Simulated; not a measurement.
**Elastic response of random alloy of the zinc-blende GaP-GaAs line, x = 0.375 (64 atoms)**

How stiff is random alloy of the zinc-blende GaP-GaAs line, x = 0.375 (64 atoms), and how do its levels respond to strain?

Program: an electronic-structure code. Level of theory: Kohn-Sham DFT, PBE, PAW (set soft_2), plane waves. Results are calculated unless marked as measured.

### 1. Set-up

The cell holds 64 atoms: 32 Ga, 20 P and 12 As. Its edges and angles: a = 11.200 Å, b = 11.200 Å, c = 11.200 Å, α = 90.0°, β = 90.0°, γ = 90.0°. It derives from GaP (zinc-blende GaP-GaAs) and GaAs, repeated 2×2×2. Zinc-blende GaP-GaAs: 64 atoms, 12 of 32 P sites given to As at random, cell and internal coordinates interpolated linearly between the end members (Vegard's rule); not relaxed, displaced by a Gaussian of 0.02 Å. Lattice constants are starting values near those of PBE.

Limits known from the start: Only the Γ point is sampled.

### 2. Single point at the start

The forces at the start show how far the geometry lies from a minimum of this functional.

Input file input.yaml:

```yaml
crystal:
  lattice:
    - [11.2, 0.0, 0.0]
    - [0.0, 11.2, 0.0]
    - [0.0, 0.0, 11.2]
  atoms:
    - { symbol: Ga, position: [0.0029, 0.99891, 0.99906] }
    - { symbol: P, position: [0.12308, 0.12655, 0.12089] }
    - { symbol: Ga, position: [0.00312, 0.24864, 0.25057] }
    - { symbol: As, position: [0.12455, 0.37761, 0.37132] }
    - { symbol: Ga, position: [0.24942, 0.99931, 0.25202] }
    - { symbol: As, position: [0.37304, 0.12469, 0.37343] }
    - { symbol: Ga, position: [0.25008, 0.25104, 0.99803] }
    - { symbol: P, position: [0.37704, 0.37661, 0.1259] }
    - { symbol: Ga, position: [0.00161, 0.99878, 0.49978] }
    - { symbol: P, position: [0.12333, 0.12452, 0.62595] }
    - { symbol: Ga, position: [0.99876, 0.24929, 0.74877] }
    - { symbol: P, position: [0.12349, 0.3738, 0.87498] }
    - { symbol: Ga, position: [0.248, 0.00042, 0.75296] }
    - { symbol: As, position: [0.37633, 0.12466, 0.87341] }
    - { symbol: Ga, position: [0.24867, 0.25302, 0.50009] }
    - { symbol: P, position: [0.37386, 0.37534, 0.62875] }
    - { symbol: Ga, position: [0.00021, 0.5011, 0.00054] }
    - { symbol: As, position: [0.12437, 0.62296, 0.12438] }
    - { symbol: Ga, position: [0.99963, 0.75105, 0.2515] }
    - { symbol: P, position: [0.12666, 0.87551, 0.37658] }
    - { symbol: Ga, position: [0.24865, 0.50224, 0.25092] }
    - { symbol: As, position: [0.37447, 0.62587, 0.37487] }
    - { symbol: Ga, position: [0.25202, 0.75271, 0.0039] }
    - { symbol: As, position: [0.37251, 0.87242, 0.1241] }
    - { symbol: Ga, position: [0.00029, 0.50156, 0.50056] }
    - { symbol: P, position: [0.12139, 0.62445, 0.62648] }
    - { symbol: Ga, position: [0.00041, 0.75136, 0.7496] }
    - { symbol: P, position: [0.12464, 0.87533, 0.87573] }
    - { symbol: Ga, position: [0.25035, 0.50021, 0.7488] }
    - { symbol: As, position: [0.37567, 0.62522, 0.87702] }
    - { symbol: Ga, position: [0.25214, 0.75033, 0.49933] }
    - { symbol: P, position: [0.37386, 0.87576, 0.62514] }
    - { symbol: Ga, position: [0.49939, 8.0e-05, 0.99889] }
    - { symbol: P, position: [0.62625, 0.1242, 0.12719] }
    - { symbol: Ga, position: [0.50072, 0.25106, 0.24804] }
    - { symbol: P, position: [0.6253, 0.37632, 0.3733] }
    - { symbol: Ga, position: [0.74952, 6.0e-05, 0.24755] }
    - { symbol: As, position: [0.87556, 0.12651, 0.37347] }
    - { symbol: Ga, position: [0.75063, 0.24766, 0.99993] }
    - { symbol: P, position: [0.87211, 0.377, 0.12573] }
    - { symbol: Ga, position: [0.49996, 0.99862, 0.50227] }
    - { symbol: As, position: [0.62851, 0.12168, 0.62721] }
    - { symbol: Ga, position: [0.50291, 0.2506, 0.74786] }
    - { symbol: P, position: [0.62654, 0.37468, 0.87392] }
    - { symbol: Ga, position: [0.7478, 0.00098, 0.75142] }
    - { symbol: As, position: [0.87389, 0.12593, 0.87296] }
    - { symbol: Ga, position: [0.75143, 0.25008, 0.49967] }
    - { symbol: As, position: [0.87482, 0.37655, 0.62634] }
    - { symbol: Ga, position: [0.50095, 0.50025, 0.00014] }
    - { symbol: P, position: [0.6261, 0.62542, 0.12622] }
    - { symbol: Ga, position: [0.49945, 0.74565, 0.25186] }
    - { symbol: P, position: [0.62891, 0.87579, 0.37482] }
    - { symbol: Ga, position: [0.74976, 0.49979, 0.25003] }
    - { symbol: P, position: [0.873, 0.62408, 0.37322] }
    - { symbol: Ga, position: [0.75044, 0.74947, 0.00088] }
    - { symbol: P, position: [0.87469, 0.87676, 0.12538] }
    - { symbol: Ga, position: [0.50391, 0.49661, 0.49884] }
    - { symbol: P, position: [0.62661, 0.62951, 0.62456] }
    - { symbol: Ga, position: [0.50008, 0.7496, 0.75238] }
    - { symbol: As, position: [0.62449, 0.87621, 0.87443] }
    - { symbol: Ga, position: [0.74773, 0.50056, 0.7509] }
    - { symbol: P, position: [0.87731, 0.6248, 0.8739] }
    - { symbol: Ga, position: [0.751, 0.75043, 0.5005] }
    - { symbol: P, position: [0.87487, 0.87707, 0.62566] }
kpoints:
  mp_grid: { grid: [1, 1, 1] }
hamiltonian:
  xc: pbe
scf:
  occupations: { method: fixed }
output:
  forces: true
```

Launch:

```bash
$ dft run input.yaml --threads 4 --pin off --max-ram 8192MiB --backend cpu --events-out ev --progress --plain --runs-dir out
```

Numbers of over 12 decimals in the logs are rounded to 6 here.

Log:

```text
[...]
Pseudopotentials: kind: paw
Pseudopotential: Ga, paw, valence charge 13, recommended cutoff 420 eV (normal), Ga.paw
Pseudopotential: P, paw, valence charge 5, recommended cutoff 420 eV (normal), P.paw
Pseudopotential: As, paw, valence charge 15, recommended cutoff 420 eV (normal), As.paw
[...]
Crystal: 64 atoms, lattice volume = 1404.928 Å³
Basis set: ecut = 420 eV, 27609 PW (Γ), exchange–correlation on 150×150×150 points (8 copies of the dense FFT grid, shifted against one another)
Bands: 418, of which v1, the nominal top of the filled ones, is band 348 counted from 1 (347 counted from 0)
Symmetry: 1 space group operations
Space group: P1 (ITA 1), of the structure as read, at distance tolerance 1.1e-4 Å
k-points: 1
[...]
Initial density: superposition of atomic densities (neutral atoms: chi_scale 0, normalization atom), corrected by the library's trained network
Initial wavefunctions: pseudopotential atomic-orbital guess
[...]
SCF iter   1: F=—  HF=-194462.792349 eV  |F-HF|=—  |Δ(HF+E_count)|=         —  Δρ=1.78e-3  dr2=3.33e-2  ethr=1.77e-3  ⟨swp⟩=5.0  Hψ=1252  notcnv=0  defer=65
preconditioner: auto → Resta (q_TF=auto, 2.427 Å⁻¹)  ε∞=3.9  [insulator: Δε(μ)=0.973 eV  Ē_g=14.004 eV  n_scr=340 (ndim 8)  ℏωp=23.8 eV  f_vac=0.042  ε∞_Penn≈3.9]
[...]
SCF iter   7: F=—  HF=-194462.735019 eV  |F-HF|=—  |Δ(HF+E_count)|=   1.75e-6  Δρ=7.07e-6  dr2=6.01e-7  ethr=8.39e-10  ⟨swp⟩=2.0  Hψ=642  notcnv=0  defer=68
SCF iter   8: F=-194462.735020 eV  HF=-194462.735020 eV  |F-HF|=7.00e-8  |Δ(HF+E_count)|=   9.06e-7  Δρ=2.33e-6  dr2=8.13e-8  ethr=1.44e-11  ⟨swp⟩=5.0  Hψ=1523  notcnv=0
SCF 1 converged in 8 iterations: F = -194462.735020 eV  dr2 = 8.13e-8
[...]
SCF converged after 8 iterations
Free energy (F): -194462.735020 eV
Harris-Foulkes:  -194462.735020 eV  (|F-HF|=7.00e-8)
Internal energy: -194462.735020 eV  (E = F + TS)
E sigma→0 (E₀):  -194462.735020 eV
Fermi energy:    7.108795 eV
--- Per-component energies (eV) ---
[...]
Σ components = -194462.735020   (vs F -194462.735020, Δ=0.00e0)
--- Forces (eV/Å), atoms counted from 1 ---
  atom   1  Ga    -0.14307961    -0.12776179     0.25462381
  atom   2  P      0.36336032    -0.17496214     0.37665416
  atom   3  Ga    -0.38206255     0.16606585    -1.03747246
  atom   4  As     0.03545583    -0.10836320     0.51449173
[...]
atom  64  P      0.04349834    -0.14762009    -0.00603110
  max |Σ_I F_I| component: 6.90e-6 eV/Å
```

Run time: 16 s. Hardware: 4 threads of Arm Neoverse V1, shared host; peak memory 1.8 GiB; 58 s of CPU time.

In the SCF lines HF is the Harris–Foulkes energy and dr2 the Hartree energy of the density residual, in eV; the loop may stop once dr2 is under the threshold and the program's other checks hold. Hψ counts applications of the Hamiltonian.

The r.m.s. force at the start is 0.35 eV/Å.

### 3. Cell and atoms relaxed

The cell is relaxed with the atoms, since the starting lattice needn't suit this functional.

Input file input.yaml:

```yaml
crystal:
  lattice:
    - [11.2, 0.0, 0.0]
    - [0.0, 11.2, 0.0]
    - [0.0, 0.0, 11.2]
  atoms:
    [... the 64 atom lines of step 2 ...]
kpoints:
  mp_grid: { grid: [1, 1, 1] }
hamiltonian:
  xc: pbe
scf:
  occupations: { method: fixed }
output:
  forces: true
relax:
  f_tol: 0.05
  max_steps: 150
  cell: {}
```

Log:

```text
[...]
Crystal: 64 atoms, lattice volume = 1404.928 Å³
Basis set: ecut = 420 eV, 27609 PW (Γ), exchange–correlation on 150×150×150 points (8 copies of the dense FFT grid, shifted against one another)
Bands: 418, of which v1, the nominal top of the filled ones, is band 348 counted from 1 (347 counted from 0)
Symmetry: 1 space group operations
[...]
k-points: 1
[...]
SCF iter   1: F=—  HF=-194462.792349 eV  |F-HF|=—  |Δ(HF+E_count)|=         —  Δρ=1.78e-3  dr2=3.33e-2  ethr=1.77e-3  ⟨swp⟩=5.0  Hψ=1252  notcnv=0  defer=65
[...]
SCF iter   7: F=—  HF=-194462.735019 eV  |F-HF|=—  |Δ(HF+E_count)|=   1.75e-6  Δρ=7.08e-6  dr2=6.02e-7  ethr=8.39e-10  ⟨swp⟩=2.0  Hψ=642  notcnv=0  defer=68
SCF iter   8: F=-194462.735020 eV  HF=-194462.735020 eV  |F-HF|=7.03e-8  |Δ(HF+E_count)|=   9.06e-7  Δρ=2.33e-6  dr2=8.17e-8  ethr=1.44e-11  ⟨swp⟩=5.0  Hψ=1523  notcnv=0
SCF 1 converged in 8 iterations: F = -194462.735020 eV  dr2 = 8.17e-8
[...]
relax step   1: F+E_penalty+E_count = -194462.73502020 eV  Δ(F+E_penalty+E_count) = +0.000e0 eV  max|allowed force component| = 1.037e0 eV/Å  Δτ_max = 0.0000 Å  P = +0.229 GPa  Ω = 1404.928 Å³  (8 SCF iters, dr2 threshold 1.00e-7 eV, accepted)
[...]
relax step   2: F+E_penalty+E_count = -194463.68683577 eV  Δ(F+E_penalty+E_count) = -9.518e-1 eV  max|allowed force component| = 3.232e-1 eV/Å  Δτ_max = 0.0897 Å  P = -0.066 GPa  Ω = 1406.302 Å³  energy of the carried Pulay correction = -2.827e-4 eV  (7 SCF iters, dr2 threshold 6.40e-6 eV, accepted)
[...]
relax step   3: F+E_penalty+E_count = -194463.74037175 eV  Δ(F+E_penalty+E_count) = -5.354e-2 eV  max|allowed force component| = 1.493e-2 eV/Å  Δτ_max = 0.0394 Å  P = -0.031 GPa  Ω = 1405.526 Å³  energy of the carried Pulay correction = -1.230e-4 eV  (5 SCF iters, dr2 threshold 6.40e-6 eV, accepted)
[...]
relax step   4: F+E_penalty+E_count = -194463.74088970 eV  Δ(F+E_penalty+E_count) = -5.180e-4 eV  max|allowed force component| = 1.957e-3 eV/Å  Δτ_max = 0.0032 Å  P = -0.004 GPa  Ω = 1405.009 Å³  energy of the carried Pulay correction = -1.669e-5 eV  (6 SCF iters, dr2 threshold 1.03e-8 eV, accepted)
[...]
relax step   5: F+E_penalty+E_count = -194463.74088978 eV  Δ(F+E_penalty+E_count) = -8.059e-8 eV  max|allowed force component| = 1.961e-3 eV/Å  Δτ_max = 0.0000 Å  P = -0.003 GPa  Ω = 1405.009 Å³  stress off target by 4.07e-3 GPa  SCF on the basis re-selected at this cell (its energy is not comparable with the rows above)  (5 SCF iters)
basis re-selected at this cell: Δ(F+E_penalty+E_count) = -8.059e-8 eV, ΔP = +0.000 GPa vs the last step (what re-selecting the basis moved, of the pressure what is left beyond the Pulay correction that the steps carried, after the strain that the cell walked since its last selection, [...]
SCF converged after 5 iterations
Free energy (F): -194463.740890 eV
[...]
Internal energy: -194463.740890 eV  (E = F + TS)
E sigma→0 (E₀):  -194463.740890 eV
Fermi energy:    7.110855 eV
[...]
Σ components = -194463.740890   (vs F -194463.740890, Δ=0.00e0)
--- Forces (eV/Å), atoms counted from 1 ---
  atom   1  Ga    -0.00007985    -0.00031293    -0.00090128
  atom   2  P      0.00023168    -0.00026422     0.00064728
  atom   3  Ga    -0.00019166     0.00078776    -0.00037152
  atom   4  As    -0.00066427     0.00048436    -0.00051993
[...]
atom  64  P     -0.00008788     0.00049407    -0.00078660
  max |Σ_I F_I| component: 2.63e-6 eV/Å
--- Stress (GPa, compression-positive) ---
       -0.003963      -0.000200      -0.000282
       -0.000200      -0.003236       0.000740
       -0.000282       0.000740      -0.003244
  P = ⅓ Tr σ = -0.0035 GPa (-0.035 kbar)
--- Relaxed structure (4 steps of the walk, 4 accepted, 1 SCFs on fresh bases) ---
  F+E_penalty+E_count = -194463.74088978 eV   max|allowed force component| = 1.961e-3 eV/Å   (the final SCF, on the basis selected at the relaxed cell)
  cell:  # Å, volume = 1405.0090 Å³
    - [11.200343, -0.000846283, 0.000483448]
    - [-0.000846283, 11.200227, 0.00036778]
    - [0.000483448, 0.00036778, 11.200076]
  atoms:
    - { symbol: Ga, position: [0.00247504, 0.996686, 1.003024] }
    - { symbol: P, position: [0.123922, 0.125217, 0.123979] }
    - { symbol: Ga, position: [-0.00106341, 0.250172, 0.243372] }
    - { symbol: As, position: [0.124945, 0.375294, 0.375182] }
[...]
- { symbol: P, position: [0.877091, 0.872055, 0.624123] }
```

Elapsed: 72 s, on 4 threads; peak memory 1.8 GiB.

The relaxation converged after 4 steps, with a largest force component of 0.0020 eV/Å.

(Part 1 of 3 ends here.)

[Logs are printed without paths, hosts, clocks, repeated set-up lines and the standing remarks that a program may print on its own settings, such as how far it seeks lower states.]

[Hosts, paths, dates, database ids (printed as entryN), source tags and the programs' standing remarks are cut or masked in the printed files.]
